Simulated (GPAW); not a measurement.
**Work function of H/Mo(100) at several levels**

Aim: the work function of both faces of H/Mo(100), and its spread over functionals and bases.

Main program and level: GPAW 26.7.0; GPAW, PAW setups; slab in vacuum, relaxation, in the first sound run; inputs show where later runs differ.

## Step 1: The starting structure

The cell holds 6 atoms: 5 Mo and 1 H. Its edges and angles: a = 3.150 Å, b = 3.150 Å, c = 26.150 Å, α = 90.0°, β = 90.0°, γ = 90.0°. Vacuum lies along c.

## Step 2: Relaxation

The atoms are relaxed first, since the surface dipole, and with it the work function, follows the positions of the outer layers. The lowest 3 atoms are held at bulk positions and keep their forces.

Input file run.py:

```python
import json
import numpy as np
from ase import Atoms
from ase.constraints import FixAtoms
from ase.optimize import BFGS
from gpaw import GPAW, PW

slab = Atoms(
    ['Mo', 'Mo', 'Mo', 'Mo', 'Mo', 'H'],
    positions=[
        [0.00000, 0.00000, 9.00000],
        [1.57500, 1.57500, 10.57500],
        [0.00000, 0.00000, 12.15000],
        [1.57500, 1.57500, 13.72500],
        [0.00000, 0.00000, 15.30000],
        [0.00000, 0.00000, 17.15000]],
    cell=[[3.15, 0.0, 0.0], [0.0, 3.15, 0.0], [0.0, 0.0, 26.15]],
    pbc=[True, True, False])

slab.calc = GPAW(mode=PW(500), xc='PBE', kpts={'size': (10, 10, 1), 'gamma': True},
                 occupations={'name': 'fermi-dirac', 'width': 0.1}, nbands='160%',
                 convergence={'density': 1e-05}, maxiter=200,
                 poissonsolver={'dipolelayer': 'xy'},
                 symmetry={'tolerance': 1e-3, 'extra_ids': [1, 1, 1, 0, 0, 0]}, txt='slab.txt')
result = {}
slab.set_constraint(FixAtoms([0, 1, 2]))
path = []
opt = BFGS(slab, maxstep=0.2)
opt.attach(lambda: path.append((slab.get_potential_energy(), slab.positions.tolist(), slab.get_forces().tolist())))
result['relaxed'] = bool(opt.run(fmax=0.03, steps=40))
result['path'] = path
energy = slab.get_potential_energy()
fermi = slab.calc.get_fermi_level()
v = slab.calc.get_electrostatic_potential().mean((0, 1)) - fermi
n = slab.calc.get_pseudo_density().mean((0, 1))
L = slab.cell[2, 2]
z = np.arange(len(v)) * L / len(v)
low, high = slab.positions[:, 2].min(), slab.positions[:, 2].max()
below, above = np.interp([low - 6.8, high + 6.8], z, v)
slopes = [np.interp(x, z, np.gradient(v, z)) for x in (low - 6.8, high + 6.8)]
eps = np.array([[slab.calc.get_eigenvalues(k, s) for k in range(len(slab.calc.get_ibz_k_points()))]
                for s in range(slab.calc.get_number_of_spins())]) - fermi
top, bottom = eps[eps < 0].max(), eps[eps > 0].min()
dipole = slab.get_dipole_moment()[2]
print(f'energy {energy:.4f} eV, Fermi level {fermi:.4f} eV, dipole {dipole:.5f} e A')
print(f'potential 6.8 A off the faces, from the Fermi level: lower {below:.4f} eV, upper {above:.4f} eV')
print(f'slope of the potential there: lower {slopes[0]:.5f}, upper {slopes[1]:.5f} eV/A')
print(f'nearest levels on the mesh: {top:.4f} and {bottom:.4f} eV')
print('magnetic moment', round(slab.get_magnetic_moment(), 3))
result.update(energy=energy, fermi=fermi, dipole=dipole, below=below, above=above, slopes=slopes, edges=[top, bottom],
              z=z.tolist(), v=v.tolist(), n=n.tolist(), positions=slab.positions.tolist(),
              forces=slab.get_forces(apply_constraint=False).tolist(), moments=slab.get_magnetic_moments().tolist())
json.dump(result, open('result.json', 'w'))
```

On the command line:

```bash
$ OMP_NUM_THREADS=1 OPENBLAS_NUM_THREADS=1 python run.py
```

Output:

```text
Step          Energy          fmax
BFGS:    0      -55.219955        1.064330
BFGS:    1      -55.248696        0.892763
BFGS:    2      -55.306809        0.689273
BFGS:    3      -55.313210        0.357630
BFGS:    4      -55.317533        0.158542
BFGS:    5      -55.320004        0.122755
BFGS:    6      -55.320314        0.088522
BFGS:    7      -55.320789        0.089163
BFGS:    8      -55.321393        0.087287
BFGS:    9      -55.322229        0.069936
BFGS:   10      -55.322628        0.035717
BFGS:   11      -55.322699        0.008771
energy -55.2060 eV, Fermi level 0.4420 eV, dipole -0.13961 e A
potential 6.8 A off the faces, from the Fermi level: lower 3.9956 eV, upper 6.5439 eV
slope of the potential there: lower -0.00001, upper 0.00016 eV/A
nearest levels on the mesh: -0.0005 and 0.0009 eV
magnetic moment 0.0
```

Run time: 28 min. Hardware: 1 thread of Intel Xeon 6975P-C (Granite Rapids), shared host; peak memory 0.37 GiB.

Relaxation path:

```csv
step,energy less that of the first step (eV),largest force (eV/Å)
1,0.0000,1.0643
2,-0.0285,0.8928
3,-0.0853,0.6893
4,-0.0916,0.3576
5,-0.0955,0.1585
6,-0.0974,0.1228
7,-0.0976,0.0885
8,-0.0980,0.0892
9,-0.0985,0.0873
10,-0.0993,0.0699
11,-0.0997,0.0357
12,-0.0998,0.0088
```

The atoms that moved most (Å):

| atom | dx | dy | dz | length |
| --- | --- | --- | --- | --- |
| H6 | 0.000 | 0.000 | -0.129 | 0.129 |
| Mo4 | 0.000 | 0.000 | 0.079 | 0.079 |
| Mo5 | 0.000 | 0.000 | -0.011 | 0.011 |

The relaxed structure:

```
Mo H
1.0
     3.15000    0.00000    0.00000
     0.00000    3.15000    0.00000
     0.00000    0.00000   26.15000
Mo H
5 1
Direct
  0.00000 0.00000 0.34417
  0.50000 0.50000 0.40440
  0.00000 0.00000 0.46463
  0.50000 0.50000 0.52788
  0.00000 0.00000 0.58466
  0.00000 0.00000 0.65091
```

This step gave:

| Item | Value |
| --- | --- |
| dipole along the normal | -0.1396 e·Å |
| levels nearest the Fermi level on the mesh | -4.76e-4, 8.81e-4 eV from the Fermi level |
| upper work function | 6.544 eV |
| lower work function | 3.996 eV |

The electrostatic potential energy of an electron (without an applied field's), less the Fermi level, planar mean oscillates, so the rows of the table below give means over windows of 1.6 Å about each position, cut where the curve ends. Its maxima inside the range that stand out by 2 % of the span (Å: eV): 9.8: -7.41, 11.3: -7.88, 13.0: -6.55, 14.5: -8.94, 25.7: 6.54. Its minima: 9.0: -19.1, 10.6: -19.6, 12.1: -19.6, 13.8: -19.5, 15.3: -19.4.

Electrostatic potential energy of an electron (without an applied field's), less the Fermi level, planar mean against z; means over each step:

```
z (Å)  electrostatic potential energy of an electron (without an applied field's), less the Fermi level, planar mean (eV)
 0.80                                                                                                                4.15
 2.40                                                                                                                4.00
 4.00                                                                                                                3.99
 5.60                                                                                                                3.96
 7.20                                                                                                                2.83
 8.80                                                                                                               -11.3
10.40                                                                                                               -13.2
12.00                                                                                                               -13.3
13.60                                                                                                               -13.0
15.20                                                                                                               -12.9
16.80                                                                                                                2.87
18.40                                                                                                                6.40
20.00                                                                                                                6.54
21.60                                                                                                                6.54
23.20                                                                                                                6.54
24.80                                                                                                                6.54
```

The pseudo valence density, planar mean oscillates, so the rows of the table below give means over windows of 1.55 Å about each position, cut where the curve ends. Its maxima inside the range that stand out by 2 % of the span (Å: e/Å³): 8.9: 1.39, 10.7: 1.42, 12.2: 1.44, 13.8: 1.45, 15.3: 1.45. Its minima: 9.7: 0.507, 11.4: 0.490, 13.0: 0.437, 14.5: 0.551.

Pseudo valence density, planar mean against z; means over each step:

```csv
z (Å),"pseudo valence density, planar mean (e/Å³)"
3.88,2.2e-5
5.43,6.4e-4
6.98,0.0180
8.53,0.683
10.08,0.893
11.63,0.889
13.18,0.835
14.73,0.949
16.28,0.311
17.83,0.0366
19.38,3.6e-4
20.93,2.6e-6
```

The relaxation lowered the energy of the cell by 0.0998 eV (energies extrapolated to zero smearing; the optimiser's log prints free energies). The largest force left on a free atom is 0.0088 eV/Å.

## Step 3: Plane waves, PBE

With the geometry fixed, the planar mean of the potential gives the vacuum level on each side.

This step: GPAW, PAW setups; slab in vacuum (GPAW 26.7.0).

Changes to run.py since step 2:

```diff
@@ -3,4 +3,2 @@
 from ase import Atoms
-from ase.constraints import FixAtoms
-from ase.optimize import BFGS
 from gpaw import GPAW, PW
@@ -13,5 +11,5 @@
         [0.00000, 0.00000, 12.15000],
-        [1.57500, 1.57500, 13.72500],
-        [0.00000, 0.00000, 15.30000],
-        [0.00000, 0.00000, 17.15000]],
+        [1.57500, 1.57500, 13.80409],
+        [-0.00000, 0.00000, 15.28890],
+        [-0.00000, 0.00000, 17.02117]],
     cell=[[3.15, 0.0, 0.0], [0.0, 3.15, 0.0], [0.0, 0.0, 26.15]],
@@ -23,10 +21,4 @@
                  poissonsolver={'dipolelayer': 'xy'},
-                 symmetry={'tolerance': 1e-3, 'extra_ids': [1, 1, 1, 0, 0, 0]}, txt='slab.txt')
+                 symmetry={'tolerance': 1e-3}, txt='slab.txt')
 result = {}
-slab.set_constraint(FixAtoms([0, 1, 2]))
-path = []
-opt = BFGS(slab, maxstep=0.2)
-opt.attach(lambda: path.append((slab.get_potential_energy(), slab.positions.tolist(), slab.get_forces().tolist())))
-result['relaxed'] = bool(opt.run(fmax=0.03, steps=40))
-result['path'] = path
 energy = slab.get_potential_energy()
```

Output:

```text
energy -55.2060 eV, Fermi level 0.4421 eV, dipole -0.13970 e A
potential 6.8 A off the faces, from the Fermi level: lower 3.9955 eV, upper 6.5439 eV
slope of the potential there: lower -0.00000, upper 0.00015 eV/A
nearest levels on the mesh: -0.0005 and 0.0008 eV
magnetic moment 0.0
```

Elapsed: 2.7 min, on 1 thread; peak memory 0.36 GiB.

This step gave:

| Quantity | Value |
| --- | --- |
| dipole along the normal | -0.1397 e·Å |
| levels nearest the Fermi level on the mesh | -4.88e-4, 8.38e-4 eV from the Fermi level |
| lower work function | 3.995 eV |

The electrostatic potential energy of an electron (without an applied field's), less the Fermi level, planar mean oscillates, so the rows of the table below give means over windows of 1.6 Å about each position, cut where the curve ends. Its maxima inside the range that stand out by 2 % of the span (Å: eV): 9.8: -7.41, 11.3: -7.88, 13.0: -6.55, 14.5: -8.94, 25.7: 6.54. Its minima: 9.0: -19.1, 10.6: -19.6, 12.1: -19.6, 13.8: -19.5, 15.3: -19.4.

Table of electrostatic potential energy of an electron (without an applied field's), less the Fermi level, planar mean by z; means over each step:

z (Å), electrostatic potential energy of an electron (without an applied field's), less the Fermi level, planar mean (eV) and a bar from the least value:
```
     0.80        4.1 ##########################
     2.40        4.0 ##########################
     4.00        4.0 ##########################
     5.60        4.0 ##########################
     7.20        2.8 ########################
     8.80      -11.3 ###
    10.40      -13.2 
    12.00      -13.3 
    13.60      -13.0 
    15.20      -12.9 #
    16.80        2.9 ########################
    18.40        6.4 ##############################
    20.00        6.5 ##############################
    21.60        6.5 ##############################
    23.20        6.5 ##############################
    24.80        6.5 ##############################
```

The pseudo valence density, planar mean oscillates, so the rows of the table below give means over windows of 1.55 Å about each position, cut where the curve ends. Its maxima inside the range that stand out by 2 % of the span (Å: e/Å³): 8.9: 1.39, 10.7: 1.42, 12.2: 1.44, 13.8: 1.45, 15.3: 1.45. Its minima: 9.7: 0.507, 11.4: 0.490, 13.0: 0.437, 14.5: 0.551.

The pseudo valence density, planar mean by z; means over each step:

```
z (Å)  pseudo valence density, planar mean (e/Å³)
 3.88                                      2.2e-5
 5.43                                      6.4e-4
 6.98                                      0.0180
 8.53                                       0.683
10.08                                       0.893
11.63                                       0.889
13.18                                       0.835
14.73                                       0.949
16.28                                       0.311
17.83                                      0.0366
19.38                                      3.6e-4
20.93                                      2.6e-6
```

Force by atom:

```
atom  x (eV/Å)  y (eV/Å)  z (eV/Å)  size
 Mo1      0.00      0.00      1.26  1.26
 Mo2      0.00      0.00     -0.96  0.96
 Mo3      0.00      0.00     -0.30  0.30
 Mo4      0.00      0.00      0.00  0.00
 Mo5      0.00      0.00     -0.01  0.01
  H6      0.00      0.00      0.01  0.01
```

The potential is flat to 1.5e-4 eV/Å where it is read, so the vacuum is wide enough.

## Step 4: Self-consistent run: xc = "vdW-DF2"

The same geometry under vdW-DF2, to see how far the functional moves the levels against the vacuum (the van der Waals functionals take revPBE setups).

Changes to run.py since step 3:

```diff
@@ -17,3 +17,3 @@
 
-slab.calc = GPAW(mode=PW(500), xc='PBE', kpts={'size': (10, 10, 1), 'gamma': True},
+slab.calc = GPAW(mode=PW(500), xc='vdW-DF2', kpts={'size': (10, 10, 1), 'gamma': True},
                  occupations={'name': 'fermi-dirac', 'width': 0.1}, nbands='160%',
```

Output:

```text
energy -464.6437 eV, Fermi level 0.2307 eV, dipole -0.13903 e A
potential 6.8 A off the faces, from the Fermi level: lower 4.4360 eV, upper 6.9724 eV
slope of the potential there: lower -0.00003, upper 0.00016 eV/A
nearest levels on the mesh: -0.0028 and 0.0008 eV
magnetic moment 0.0
```

It took 2.9 min on 1 thread; peak memory 0.59 GiB.

Numbers from this step:

```yaml
dipole_along_the_normal: -0.1390 e·Å
levels_nearest_the_fermi_level_on_the_mesh: -0.002808, 8.39e-4 eV from the Fermi level
upper_work_function: 6.972 eV
lower_work_function: 4.436 eV
```

The electrostatic potential energy of an electron (without an applied field's), less the Fermi level, planar mean oscillates, so the rows of the table below give means over windows of 1.6 Å about each position, cut where the curve ends. Its maxima inside the range that stand out by 2 % of the span (Å: eV): 9.8: -7.64, 11.3: -8.11, 13.0: -6.81, 14.5: -9.17, 25.7: 6.97. Its minima: 9.0: -19.3, 10.6: -19.8, 12.1: -19.8, 13.8: -19.7, 15.3: -19.5.

Table of electrostatic potential energy of an electron (without an applied field's), less the Fermi level, planar mean by z; means over each step:

z (Å), electrostatic potential energy of an electron (without an applied field's), less the Fermi level, planar mean (eV) and a bar from the least value:
```
     0.80        4.6 ###########################
     2.40        4.4 ##########################
     4.00        4.4 ##########################
     5.60        4.4 ##########################
     7.20        3.1 ########################
     8.80      -11.4 ###
    10.40      -13.4 
    12.00      -13.5 
    13.60      -13.2 
    15.20      -13.1 #
    16.80        3.0 ########################
    18.40        6.8 ##############################
    20.00        7.0 ##############################
    21.60        7.0 ##############################
    23.20        7.0 ##############################
    24.80        7.0 ##############################
```

The pseudo valence density, planar mean oscillates, so the rows of the table below give means over windows of 1.55 Å about each position, cut where the curve ends. Its maxima inside the range that stand out by 2 % of the span (Å: e/Å³): 8.9: 1.39, 10.7: 1.42, 12.2: 1.44, 13.8: 1.45, 15.3: 1.45. Its minima: 9.7: 0.505, 11.4: 0.488, 13.0: 0.434, 14.5: 0.548.

Table of pseudo valence density, planar mean by z; means over each step:

```
z (Å)  pseudo valence density, planar mean (e/Å³)
 3.88                                      3.5e-5
 5.43                                      8.6e-4
 6.98                                      0.0189
 8.53                                       0.683
10.08                                       0.893
11.63                                       0.889
13.18                                       0.835
14.73                                       0.949
16.28                                       0.309
17.83                                      0.0380
19.38                                      4.1e-4
20.93                                      3.0e-6
```

Force by atom:

| atom | x (eV/Å) | y (eV/Å) | z (eV/Å) | size |
| --- | --- | --- | --- | --- |
| Mo1 | 0.00 | 0.00 | 0.23 | 0.23 |
| Mo2 | 0.00 | 0.00 | -1.03 | 1.03 |
| Mo3 | 0.00 | 0.00 | -0.29 | 0.29 |
| Mo4 | 0.00 | 0.00 | 0.12 | 0.12 |
| Mo5 | 0.00 | 0.00 | 0.82 | 0.82 |
| H6 | 0.00 | 0.00 | 0.15 | 0.15 |

The upper face's work function is 6.972 eV, against 6.544 eV in the first plane-wave PBE run at this geometry.

## Step 5: Self-consistent run: xc = "LDA"

The same geometry under LDA, to see how far the functional moves the levels against the vacuum.

Changes to run.py since step 4:

```diff
@@ -17,3 +17,3 @@
 
-slab.calc = GPAW(mode=PW(500), xc='vdW-DF2', kpts={'size': (10, 10, 1), 'gamma': True},
+slab.calc = GPAW(mode=PW(500), xc='LDA', kpts={'size': (10, 10, 1), 'gamma': True},
                  occupations={'name': 'fermi-dirac', 'width': 0.1}, nbands='160%',
```

Output:

```text
energy -60.8267 eV, Fermi level 0.2038 eV, dipole -0.13005 e A
potential 6.8 A off the faces, from the Fermi level: lower 4.3118 eV, upper 6.6844 eV
slope of the potential there: lower 0.00000, upper 0.00015 eV/A
nearest levels on the mesh: -0.0015 and 0.0051 eV
magnetic moment 0.0
```

It took 2.5 min on 1 thread; peak memory 0.37 GiB.

Numbers from this step:

| Quantity | Value |
| --- | --- |
| dipole along the normal | -0.1301 e·Å |
| levels nearest the Fermi level on the mesh | -0.001465, 0.005089 eV from the Fermi level |
| upper work function | 6.684 eV |
| lower work function | 4.312 eV |

The upper face's work function is 6.684 eV, against 6.544 eV in the first plane-wave PBE run at this geometry.

(Part 1 of 2 ends here.)

[Logs are printed without paths, hosts, clocks, repeated set-up lines and the standing remarks that a program may print on its own settings, such as how far it seeks lower states.]

[Hosts, paths, dates, database ids (printed as entryN), source tags and the programs' standing remarks are cut or masked in the printed files.]
